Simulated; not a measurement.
```cif
data_hf2s2n
_symmetry_space_group_name_H-M 'P 1'
_symmetry_Int_Tables_number 1
_cell_length_a 3.3829
_cell_length_b 3.3829
_cell_length_c 23.6701
_cell_angle_alpha 90.000
_cell_angle_beta 90.000
_cell_angle_gamma 120.000
_cell_volume 234.59
loop_
_atom_site_label
_atom_site_type_symbol
_atom_site_fract_x
_atom_site_fract_y
_atom_site_fract_z
_atom_site_occupancy
S1 S 0.33333 0.66667 0.38023 1
Hf2 Hf 0.66667 0.33333 0.44613 1
N3 N 0.00000 0.00000 0.50000 1
Hf4 Hf 0.33333 0.66667 0.55387 1
S5 S 0.66667 0.33333 0.61977 1
_calc_subject 'Hf2NS2 MXene monolayer in a perpendicular field'
_calc_method 'plane-wave DFT, PBE-D3(BJ), built-in PAW (and 2 further levels or steps)'
_calc_program 'unnamed code'
_calc_settings_of_one_run 'cutoff 420 eV, 18×18×1 k-mesh, smearing width 0.05 eV, 1 layers, stack Hf2NS2 MXene monolayer'
_calc_cost '10 runs, 3.9 min in all on 4 threads of Arm Neoverse V2, shared host (the runs of this entry)'
_calc_notes 'The program’s warnings: xc potential rough in thin density. There is no gap over 0.03 eV, with or without the field. The first relaxation ran with spin and lost its moment, and the later runs have none; other magnetic states were not tried. Spin-orbit coupling is left out, which matters for the bands of elements this heavy. The MXene’s terminations sit over the metal atoms of its far layer; the site over carbon or nitrogen, which some compounds prefer, was not run.'
_calc_gap_without_field 'none'
_calc_work_function_upper_face '5.57 eV'
_calc_equivalent_conductor_thickness_atoms_held '7.41 Å'
_calc_equivalent_conductor_thickness_atoms_relaxed '7.47 Å'
```

[Logs are printed without paths, hosts, clocks, repeated set-up lines and the standing remarks that a program may print on its own settings, such as how far it seeks lower states.]

[Hosts, paths, dates, database ids (printed as entryN), source tags and the programs' standing remarks are cut or masked in the printed files.]

[Maps of the electrostatic potential energy from the program leave out the sawtooth potential of an applied field or a dipole correction, so their vacuum need not be flat; planar profiles and work functions include it.]
